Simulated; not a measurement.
# Band gap of Ge5H (hydrogen-terminated (111) film, 10 layers) from density functionals to GW

Aim: the gap of Ge5H (hydrogen-terminated (111) film, 10 layers) at several levels of theory on one structure, with the time that each takes.

Program: an electronic-structure code. Level of theory: density functionals, hybrids and G0W0, plane waves, PAW. Results are calculated unless marked as measured.

Most raw output is cut from this account.

In doubt: masses and optical values from hybrid runs of this build are listed as unsure, which bears on the screening that GW takes from such a start.

## 1. The starting structure

The cell holds 12 atoms: 10 Ge and 2 H. Cell: a = 4.001 Å, b = 4.001 Å, c = 57.000 Å, α = 90.0°, β = 90.0°, γ = 120.0°. It derives from Ge. Vacuum lies along c.

The structure was relaxed with PBEsol (ions only). The runs that relaxed it are not among those shown. The Coulomb interaction is cut off across the vacuum.

The logs state that the PAW files were generated under PBE.

## 2. PBEsol on the 6×6×1 mesh

Levels along a band path and on the mesh show where this functional puts the band edges.

This step: DFT, PBEsol, plane waves, PAW; PAW set soft_1.

Contents of input.yaml:

```yaml
crystal:
  lattice:
    - [4.000810168, 0.0, 0.0]
    - [-2.000405084, 3.4648032412, 0.0]
    - [0.0, 0.0, 57.0]
  atoms:
    - { symbol: Ge, position: [0.3333333333, 0.6666666667, 0.3788484004] }
    - { symbol: Ge, position: [0.0, 0.0, 0.3925667021] }
    - { symbol: Ge, position: [0.0, 0.0, 0.4354536141] }
    - { symbol: Ge, position: [0.6666666667, 0.3333333333, 0.4498048235] }
    - { symbol: Ge, position: [0.6666666667, 0.3333333333, 0.4928244269] }
    - { symbol: Ge, position: [0.3333333333, 0.6666666667, 0.5071755731] }
    - { symbol: Ge, position: [0.3333333333, 0.6666666667, 0.5501951765] }
    - { symbol: Ge, position: [0.0, 0.0, 0.5645463859] }
    - { symbol: Ge, position: [0.0, 0.0, 0.6074332979] }
    - { symbol: Ge, position: [0.6666666667, 0.3333333333, 0.6211515996] }
    - { symbol: H, position: [0.3333333333, 0.6666666667, 0.3516051831] }
    - { symbol: H, position: [0.6666666667, 0.3333333333, 0.6483948169] }
  periodic: [true, true, false]
kpoints:
  mp_grid: { grid: [6, 6, 1] }
  band_path:
    path:
      - [0, 0, 0]
      - [0.5, 0, 0]
      - [0.3333333333333, 0.3333333333333, 0]
      - [0, 0, 0]
    npoints: 10
hamiltonian:
  xc: pbesol
  pseudopotentials: { kind: paw, paw: { folder: soft_1 }, xc_functional: pbe }
scf:
  occupations: { method: fermi_dirac, width: 0.02 }
  n_extra_bands: 8
output:
  eigenvalues: true
  forces: true
  stress: true
  write_density: true
  write_potential: true
  elf: true
  volumetric_format: npy
```

Launch:

```
$ dft run input.yaml --threads 3 --pin off --max-ram 92160MiB --backend cuda --events-out ev --progress --plain --runs-dir out --devices 1 --max-vram 13GiB
```

Elapsed: 15 s, on 1 × NVIDIA H100 80GB HBM3 (shared by 6 runs) with 3 threads of AMD EPYC 7R13 (Zen 3), shared host; peak memory 1.3 GiB.

Numbers from this step:

| Item | Value |
| --- | --- |
| filled bands | 71 |
| gap | 0.2996 eV |
| valence top at | Γ |
| conduction bottom at | Γ |
| least direct gap | 0.2996 eV |
| cell height | 57 Å |
| thickness between outer atoms | 16.92 Å |
| ionisation potential (top face) | 4.278 eV |
| electron affinity (top face) | 3.979 eV |

Over mesh and path the gap is 0.300 eV, direct, at k = Γ. The program's warnings for this run: xc potential rough in thin density.

## 3. PBEsol+SOC on the 6×6×1 mesh

This run has two-component orbitals with spin-orbit coupling.

This step: DFT, PBEsol with spin-orbit coupling, plane waves, PAW; PAW set soft_1.

Edit input.yaml of step 2 so:

```diff
@@ -22,14 +22,13 @@
   band_path:
-    path:
-      - [0, 0, 0]
-      - [0.5, 0, 0]
-      - [0.3333333333333, 0.3333333333333, 0]
-      - [0, 0, 0]
-    npoints: 10
+    path: [[0.0, 0.0, 0.0], [0.5, 0.0, 0.0], [0.3333333333, 0.3333333333, 0.0]]
+    npoints: 1
 hamiltonian:
   xc: pbesol
-  pseudopotentials: { kind: paw, paw: { folder: soft_1 }, xc_functional: pbe }
+  pseudopotentials: { kind: paw_fr, paw: { folder: soft_1 }, xc_functional: pbe }
 scf:
   occupations: { method: fermi_dirac, width: 0.02 }
-  n_extra_bands: 8
+  n_extra_bands: 16
+magnetization:
+  noncollinear: true
+  spin_orbit: true
 output:
@@ -38,5 +37 @@
   stress: true
-  write_density: true
-  write_potential: true
-  elf: true
-  volumetric_format: npy
```

Wall time 14 s (1 × NVIDIA H100 80GB HBM3 (shared by 6 runs) with 3 threads); peak memory 1.4 GiB; 11 s of CPU time.

This step gave:

- gap: 0.2033 eV
- valence top at: Γ
- conduction bottom at: Γ
- least direct gap: 0.2033 eV
- cell height: 57 Å
- thickness between outer atoms: 16.92 Å
- ionisation potential (top face): 4.180 eV
- electron affinity (top face): 3.977 eV

Over mesh and listed points the gap is 0.203 eV, direct, at k = Γ. PBEsol+SOC against PBEsol: 0.203 − 0.300 = −0.097 eV, with the same mesh, set of files (read in its fully relativistic form for the spin-orbit run) and cutoff, and both edges at the same k points. The spin-orbit run sees mesh and listed points alone, so its gap is an upper bound: the coupling can move an edge off these points, and the change over the zone, its sign included where it is small, is not known.

## 4. HSE06 on the 6×6×1 mesh

HSE06 mixes in a quarter of exact exchange at short range.

This step: DFT, HSE06, plane waves, PAW; PAW set soft_1.

Edit input.yaml of step 3 so:

```diff
@@ -25,13 +25,8 @@
 hamiltonian:
-  xc: pbesol
-  pseudopotentials: { kind: paw_fr, paw: { folder: soft_1 }, xc_functional: pbe }
+  xc: hse06
+  pseudopotentials: { kind: paw, paw: { folder: soft_1 } }
 scf:
-  occupations: { method: fermi_dirac, width: 0.02 }
-  n_extra_bands: 16
-magnetization:
-  noncollinear: true
-  spin_orbit: true
+  occupations: { method: fixed }
+  n_extra_bands: 8
 output:
   eigenvalues: true
-  forces: true
-  stress: true
```

Elapsed: 2 min, on 1 × NVIDIA H100 80GB HBM3 (shared by 6 runs) with 3 threads; peak memory 2.5 GiB; 2.8 min of CPU time.

This step gave:

- gap: 1.001 eV
- valence top at: Γ
- conduction bottom at: Γ
- least direct gap: 1.001 eV
- ionisation potential (top face): 4.626 eV
- electron affinity (top face): 3.625 eV
- exact-exchange fraction: 0.25

Over mesh and listed points the gap is 1.001 eV, direct, at k = Γ. HSE06 against PBEsol: 1.001 − 0.300 = +0.701 eV. The runs also differ in occupations, so how much of this comes from the functional alone is not known. The program's warnings for this run: metallic iterate.

## 5. G0W0@PBEsol, 6×6×1 mesh, 1165 empty bands, screening to 75 eV, PAW set soft_1 files

G0W0 replaces the xc potential by a self-energy built once from the orbitals of the start. Levels are corrected in the window of bands that the input names, at points of the mesh.

This step: G0W0 on PBEsol, plane waves, PAW; PAW set soft_1.

Edit input.yaml of step 4 so:

```diff
@@ -21,12 +21,13 @@
   mp_grid: { grid: [6, 6, 1] }
-  band_path:
-    path: [[0.0, 0.0, 0.0], [0.5, 0.0, 0.0], [0.3333333333, 0.3333333333, 0.0]]
-    npoints: 1
 hamiltonian:
-  xc: hse06
-  pseudopotentials: { kind: paw, paw: { folder: soft_1 } }
+  xc: pbesol
+  pseudopotentials: { kind: paw, paw: { folder: soft_1 }, xc_functional: pbe }
 scf:
   occupations: { method: fixed }
-  n_extra_bands: 8
-output:
-  eigenvalues: true
+  convergence: { dr2_threshold: 1.0e-10 }
+gw:
+  n_empty_bands: 1165
+  ecut_chi: 75.0
+  qp_bands: [v4, c4]
+  qp_kpoints: band_edges
+  screening: { model: contour_deformation }
```

The job ended after 3 min (1 × NVIDIA H100 80GB HBM3 (shared by 6 runs) with 3 threads; peak memory 5.6 GiB).

This step gave:

| Property | Result |
| --- | --- |
| bands summed | 1236 |
| plane waves in the screening matrix | 1143 |
| G0W0 gap over the corrected points | 0.8535 eV |
| k of the valence top | 0, 0, 0 |
| k of the conduction bottom | 0, 0, 0 |
| starting gap on the mesh | 0.2996 eV |
| Z at the valence top | 0.7173 |
| Z at the conduction bottom | 0.7214 |
| least direct G0W0 gap over the corrected points | 0.8535 eV |

Over 5 of 7 irreducible mesh points the G0W0 gap is 0.853 eV, direct, at k = Γ. The PBEsol gap of this run on the mesh is 0.300 eV. The two states that bound the G0W0 gap lie that far apart at the start, so the correction of the gap is 0.853 − 0.300 = +0.553 eV. The program's warnings for this run: eigensolver not converged. The program marks 1 of the 40 corrected levels as in doubt (Σc rises), neither edge state among them.

## 6. G0W0@HSE06, 6×6×1 mesh, 541 empty bands, screening to 45 eV, PAW set soft_1 files

This step: G0W0 on HSE06, plane waves, PAW; PAW set soft_1.

Edit input.yaml of step 5 so:

```diff
@@ -22,10 +22,9 @@
 hamiltonian:
-  xc: pbesol
-  pseudopotentials: { kind: paw, paw: { folder: soft_1 }, xc_functional: pbe }
+  xc: hse06
+  pseudopotentials: { kind: paw, paw: { folder: soft_1 } }
 scf:
   occupations: { method: fixed }
-  convergence: { dr2_threshold: 1.0e-10 }
 gw:
-  n_empty_bands: 1165
-  ecut_chi: 75.0
+  n_empty_bands: 541
+  ecut_chi: 45
   qp_bands: [v4, c4]
```

It took 5.1 min on 1 × NVIDIA H100 80GB HBM3 (shared by 6 runs) with 3 threads; peak memory 4.4 GiB; 6.6 min of CPU time.

This step gave:

* bands summed: 612
* plane waves in the screening matrix: 531
* G0W0 gap over the corrected points: 1.276 eV
* k of the valence top: 0, 0, 0
* k of the conduction bottom: 0, 0, 0
* starting gap on the mesh: 1.001 eV
* Z at the valence top: 0.7792
* Z at the conduction bottom: 0.7820
* least direct G0W0 gap over the corrected points: 1.276 eV

Over 5 of 7 irreducible mesh points the G0W0 gap is 1.276 eV, direct, at k = Γ. The HSE06 gap of this run on the mesh is 1.001 eV. The two states that bound the G0W0 gap lie that far apart at the start, so the correction of the gap is 1.276 − 1.001 = +0.275 eV. G0W0@HSE06 against G0W0@PBEsol with 1236 bands: 1.276 − 0.853 = +0.423 eV. The runs also differ in empty bands (1165 and 541) and screening cutoff (eV) (75.0 and 45), so how much of this comes from the start alone is not known. The program's warnings for this run: metallic iterate.

## 7. Gap and time by level

Each gap is the least one over the points named; times are wall times on shared hosts, not benchmarks. A G0W0 time includes the run's own self-consistent start. Runs with listed points see these and the mesh alone, so an edge that moves elsewhere is missed. Rows marked * are further runs, not shown as steps, whose inputs differ from the G0W0 step on the same start in the columns given; solver thresholds can differ too. Rows marked ? have an edge level that the program doubts.

```
        level   mesh       files, cutoff  bands summed, screening                          points  gap (eV)  valence top  conduction bottom  least direct gap (eV)     time
       PBEsol  6×6×1  soft_1 PAW, 420 eV                        -                   mesh and path     0.300            Γ                  Γ                  0.300     15 s
   PBEsol+SOC  6×6×1  soft_1 PAW, 420 eV                        -          mesh and listed points     0.203            Γ                  Γ                  0.203     14 s
        HSE06  6×6×1  soft_1 PAW, 420 eV                        -          mesh and listed points     1.001            Γ                  Γ                  1.001    2 min
G0W0@PBEsol*?  6×6×1  soft_1 PAW, 420 eV               542, 41 eV  5 of 7 irreducible mesh points     0.748            Γ                  Γ                  0.748     38 s
  G0W0@PBEsol  6×6×1  soft_1 PAW, 420 eV              1236, 75 eV  5 of 7 irreducible mesh points     0.853            Γ                  Γ                  0.853    3 min
   G0W0@HSE06  6×6×1  soft_1 PAW, 420 eV               612, 45 eV  5 of 7 irreducible mesh points     1.276            Γ                  Γ                  1.276  5.1 min
```

## 8. Results

```yaml
pbesol_over_mesh_and_path: 0.300 eV
pbesol_soc_over_mesh_and_listed_points: 0.203 eV
hse06_over_mesh_and_listed_points: 1.001 eV
g0w0_pbesol_1236_bands_6x6x1_over_5_of_7_irreducible_mesh_points: 0.853 eV
g0w0_hse06_over_5_of_7_irreducible_mesh_points: 1.276 eV
known_limits: finite bands, screening cutoff and k mesh; no spin-orbit coupling in G0W0
```

What this shows: The rows run from 0.203 eV (PBEsol+SOC) to 1.276 eV (G0W0@HSE06). They differ in bands and screening cutoff of G0W0 and the points over which the gap was sought as well as in level, so only pairs that share these are like for like. PBEsol+SOC against PBEsol: 0.203 − 0.300 = −0.097 eV, with the same mesh, set of files (read in its fully relativistic form for the spin-orbit run) and cutoff, and both edges at the same k points. The spin-orbit run sees mesh and listed points alone, so its gap is an upper bound: the coupling can move an edge off these points, and the change over the zone, its sign included where it is small, is not known. G0W0@PBEsol (1236 bands, 6×6×1) moves the gap of its own start on the mesh by 0.853 − 0.300 = +0.553 eV, between the same two levels. Both edges that PBEsol shows over mesh and path lie at k points where levels were corrected. Levels at other points were not corrected, so a lower G0W0 gap elsewhere in the zone is not ruled out. G0W0@HSE06 moves the gap of its own start on the mesh by 1.276 − 1.001 = +0.275 eV, between the same two levels. Both edges that HSE06 shows over mesh and listed points lie at k points where levels were corrected. Levels at other points were not corrected, so a lower G0W0 gap elsewhere in the zone is not ruled out. What spin-orbit coupling does to the G0W0 levels was not computed, so no sum with the G0W0 gap is formed. For G0W0@PBEsol: from 542 bands and 41 eV to 1236 bands and 75 eV the gap moves by 0.853 − 0.748 = +0.105 eV; bands and screening cutoff rise together, so their parts are not told apart. Two runs can't test a law of convergence, so the limit is not known. The other G0W0 rows are shown at one basis each (612 bands), so their distance from the limit is not known here. For G0W0@PBEsol (1236 bands, 6×6×1): the program's warnings for this run: eigensolver not converged. The program marks 1 of the 40 corrected levels as in doubt (Σc rises), neither edge state among them. For G0W0@HSE06: the program's warnings for this run: metallic iterate. The G0W0 runs are scalar-relativistic. No pair of G0W0 runs that differ in the mesh alone is shown (6×6×1 is a supercell whose nearest images lie 24 Å apart), so the error from the mesh is not known here. G0W0 is shown with one set of atomic data (soft_1 PAW), so the error from the files is not known here.

[Paths, hosts, dates, memory and timing lines, banners, echoed tables and standing remarks are left out of the program output.]

[Logs are printed without paths, hosts, clocks, repeated set-up lines and the standing remarks that a program may print on its own settings, such as how far it seeks lower states.]

[Runs of the session that timed out or met a known fault of the program may be left out.]

[Cells called generated may have been cut or substituted from an entry of the Crystallography Open Database or the Materials Project.]

[Hosts, paths, dates, database ids (printed as entryN), source tags and the programs' standing remarks are cut or masked in the printed files.]
